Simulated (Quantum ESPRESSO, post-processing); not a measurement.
# Thickness dependence of 1T-SnS2, part 2 of 2

Aim: screening, gap and ionisation potential of 1T-SnS2 against the number of layers.

Quantum ESPRESSO 7.5; plane-wave DFT, PBE, GBRV ultrasoft pseudopotentials.

So far. Step 8 (Band structure, 1 layer: no field): Along this path the valence top lies between Γ and M and the conduction bottom at M. Step 10 (Relaxing cell and ions, 2 layers):  The last row is no step: it is a fresh SCF in the final cell with a new plane-wave basis, +22 meV from the row before, a sign that the cell is biased by the basis (Pulay stress).

### 13. Ground state, 2 layers: field 0.1 V/Å

File n2.f1.in:

```
&control
  prefix = 'n2.f1'
  outdir = './out'
  pseudo_dir = './pseudo'
  calculation = 'scf'
  tprnfor = .true.
  tefield = .true.
  dipfield = .true.
/
&system
  ibrav = 0
  nat = 6
  ntyp = 2
  ecutwfc = 40
  ecutrho = 200
  occupations = 'smearing'
  smearing = 'fd'
  degauss = 0.004
  edir = 3
  emaxpos = 0.97
  eopreg = 0.04
  eamp = 0.00194469
  nbnd = 30
/
&electrons
  conv_thr = 1e-09
  mixing_beta = 0.4
  electron_maxstep = 120
  mixing_mode = 'plain'
  startingpot = 'file'
/
ATOMIC_SPECIES
  S   32.0600  s_pbe_v1.4.uspp.F.UPF
  Sn  118.7100  sn_pbe_v1.4.uspp.F.UPF
CELL_PARAMETERS angstrom
  3.64801437900000 0.00000000000000 0.00000000000000
  -1.82400718900000 3.15927312500000 0.00000000000000
  0.00000000000000 0.00000000000000 23.93033368500000
ATOMIC_POSITIONS crystal
  S   0.666666666700 0.333333333300 0.314877673900
  Sn  0.000000000000 0.000000000000 0.377108841200
  S   0.333333333300 0.666666666700 0.439269992700
  S   0.666666666700 0.333333333300 0.560730007300
  Sn  0.000000000000 0.000000000000 0.622891158800
  S   0.333333333300 0.666666666700 0.685122326100
K_POINTS automatic
  12 12 1 0 0 0
```

On the command line:

```console
> cp -r out/n2.f0.save out/n2.f1.save
> OMP_NUM_THREADS=1 mpirun -n 4 pw.x -nk 4 -in n2.f1.in > n2.f1.out
```

Run time: 2 min. Hardware: 4 MPI ranks of Arm Neoverse V2, shared host; peak memory 0.91 GiB.

Read from the output:

```
free energy                          : -5646.7683 eV
Fermi energy                         : 0.5683 eV
dipole along the normal              : 0.06219 e·Å
valence top, on the run's zero       : -0.2028 eV
conduction bottom, on the run's zero : 1.258 eV
gap by band count                    : 1.461 eV
```

### 14. Potential by pp.x, 2 layers

File n2.f1.pot.in:

```
&inputpp
  prefix = 'n2.f1'
  outdir = './out'
  filplot = 'n2.f1.pot.dat'
  plot_num = 11
/
```

On the command line:

```console
> OMP_NUM_THREADS=1 mpirun -n 4 pp.x -in n2.f1.pot.in > n2.f1.pot.out
```

It took 0.96 s on 4 MPI ranks; peak memory 0.11 GiB.

Numbers from this step:

| Property | Result |
| --- | --- |
| slope of the potential above | 0.1000 eV/Å |
| upper vacuum line continued to the top atoms, over the valence top | 6.638 eV |
| slope of the potential below | 0.09997 eV/Å |
| lower vacuum line continued to the bottom atoms, over the valence top | 6.728 eV |

The slope in the vacuum is 0.100 eV/Å for an applied 0.10 V/Å, as it should be.

### 15. Bands along a path, 2 layers: no field

n2.f0.bands.in is the input of step 13 with these lines changed:

```diff
@@ -1,7 +1,6 @@
 &control
-  prefix = 'n2.f1'
+  prefix = 'n2.f0.bands'
   outdir = './out'
   pseudo_dir = './pseudo'
-  calculation = 'scf'
-  tprnfor = .true.
+  calculation = 'bands'
   tefield = .true.
@@ -21,3 +20,3 @@
   eopreg = 0.04
-  eamp = 0.00194469
+  eamp = 0.0
   nbnd = 30
@@ -25,7 +24,6 @@
 &electrons
-  conv_thr = 1e-09
+  conv_thr = 1e-07
   mixing_beta = 0.4
   electron_maxstep = 120
-  mixing_mode = 'plain'
-  startingpot = 'file'
+  mixing_mode = 'local-TF'
 /
@@ -45,3 +43,7 @@
   S   0.333333333300 0.666666666700 0.685122326100
-K_POINTS automatic
-  12 12 1 0 0 0
+K_POINTS crystal_b
+4
+  0.0000000000 0.0000000000 0.0000000000 12
+  0.5000000000 0.0000000000 0.0000000000 12
+  0.3333333333 0.3333333333 0.0000000000 12
+  0.0000000000 0.0000000000 0.0000000000 1
```

On the command line:

```console
> cp -r out/n2.f0.save out/n2.f0.bands.save
> cp out/n2.f0.xml out/n2.f0.bands.xml
> OMP_NUM_THREADS=1 mpirun -n 4 pw.x -nk 4 -in n2.f0.bands.in > n2.f0.bands.out
```

Elapsed: 45 s, on 4 MPI ranks; peak memory 0.42 GiB.

Numbers from this step:

| Item | Value |
| --- | --- |
| dipole along the normal | 0 e·Å |
| valence top, on the run's zero | -0.2337 eV |
| conduction bottom, on the run's zero | 1.256 eV |
| gap by band count | 1.490 eV |

Band numbers count within the set of bands kept for display. Electronic bands along the path, in eV, zero at the highest filled level of the SCF mesh; v1 is the highest filled band, c1 the lowest empty one:

| point | v4 | v3 | v2 | v1 | c1 | c2 | c3 | c4 |
| --- | --- | --- | --- | --- | --- | --- | --- | --- |
| Γ | -0.17 | -0.17 | -0.10 | -0.10 | 2.24 | 2.87 | 3.84 | 3.87 |
| halfway | -0.95 | -0.29 | -0.20 | -0.06 | 2.41 | 2.71 | 4.83 | 5.08 |
| M | -0.75 | -0.56 | -0.42 | -0.24 | 1.49 | 1.65 | 4.66 | 4.77 |
| halfway | -0.99 | -0.83 | -0.59 | -0.38 | 2.22 | 2.34 | 5.50 | 5.74 |
| K | -1.03 | -1.03 | -0.48 | -0.48 | 2.31 | 2.84 | 5.70 | 5.70 |
| halfway | -0.98 | -0.84 | -0.51 | -0.11 | 2.84 | 2.85 | 5.50 | 5.60 |
| Γ | -0.17 | -0.17 | -0.10 | -0.10 | 2.24 | 2.87 | 3.84 | 3.87 |

Along this path the valence top lies between Γ and M and the conduction bottom at M.

### 16. Polarisability from the dipole between 0 and 0.1 V/A, 2 layers

Numbers from this step:

| Item | Value |
| --- | --- |
| polarisability a cell | 8.955 Å³ |
| sheet polarisability 4πα/A | 9.764 Å |

The change of the potential energy, second field less first by z:

```csv
z (Å),"change of the potential energy, second field less first (eV)"
0.0,-0.354
0.5,-0.658
1.0,-0.608
1.5,-0.558
2.0,-0.508
2.5,-0.458
3.0,-0.408
3.5,-0.358
4.0,-0.308
4.5,-0.258
5.0,-0.209
5.5,-0.161
6.0,-0.118
6.5,-0.0833
7.0,-0.0638
7.5,-0.0557
8.0,-0.0533
8.5,-0.0519
9.0,-0.0469
9.5,-0.0414
10.0,-0.0397
10.5,-0.0381
11.0,-0.0320
11.5,-0.0188
12.0,0.00150
12.5,0.0211
13.0,0.0330
13.5,0.0383
14.0,0.0396
14.5,0.0417
15.0,0.0476
15.5,0.0521
16.0,0.0532
16.5,0.0563
17.0,0.0657
17.5,0.0875
18.0,0.124
18.5,0.168
19.0,0.217
19.5,0.266
20.0,0.316
20.5,0.366
21.0,0.416
21.5,0.466
22.0,0.516
22.5,0.566
23.0,0.616
23.5,0.240
```

### 17. The series side by side

All levels:

| level | sheet polarisability (Å) | gap without a field (eV) | vacuum over the valence top of the mesh (eV) | CPU time (s) |
| --- | --- | --- | --- | --- |
| 1 layer | 4.797 | 1.551 | 6.728 | 322.1 |
| 2 layers | 9.764 | 1.49 | 6.699 | 1009 |

### 18. A check by hand

From 1 to 2 layers, over the growth of the distance between the outermost mean planes: (9.764 − 4.797) Å / 5.883 Å = 0.844 = 1 − 1/ε, so ε = 6.4.

### 19. Outcome

```json
{
  "4πα/A of 1 layer": "4.80 Å",
  "gap along the path, 1 layer": "1.55 eV",
  "Kohn-Sham ionisation potential, 1 layer": "6.72 eV",
  "4πα/A of 2 layers": "9.76 Å",
  "gap along the path, 2 layers": "1.49 eV",
  "Kohn-Sham ionisation potential, 2 layers": "6.70 eV"
}
```

In words: The sheet polarisability 4πα/A grows as 4.80 and 9.76 Å for 1 and 2 layers (PBE, GBRV ultrasoft). The last layer adds 5.88 Å between the outermost mean planes and 4.97 Å of 4πα/A; 1 − 1/ε = 0.844 gives ε = 6.4 along the normal for the stacked crystal at this spacing. The gap runs 1.55 and 1.49 eV. Relaxed under PBE-D3(BJ), the lattice constant goes from 3.645 to 3.648 Å. For one layer the induced dipoles at +0.1 and −0.1 V/Å differ in size by 0.1 %, which is SCF noise. The nearest atoms of neighbouring layers lie 3.59 Å apart. With 1 − 1/ε so near one, ε is touchy: 0.1 Å more spacing would give ε = 5.9. One stacking was chosen. The ions are clamped in the field. Semilocal gaps are too small and shrink less with thickness than quasiparticle gaps, which also feel the screening by neighbours. Spin-orbit coupling is left out; depending on the atoms that carry the levels of interest, it can split and shift them by tens to hundreds of meV.

[Logs are printed without paths, hosts, clocks, repeated set-up lines and the standing remarks that a program may print on its own settings, such as how far it seeks lower states.]

[Hosts, paths, dates, database ids (printed as entryN), source tags and the programs' standing remarks are cut or masked in the printed files.]

[Maps of the electrostatic potential energy from the unnamed code leave out the sawtooth potential of an applied field or a dipole correction, so their vacuum need not be flat; planar profiles and work functions include it.]
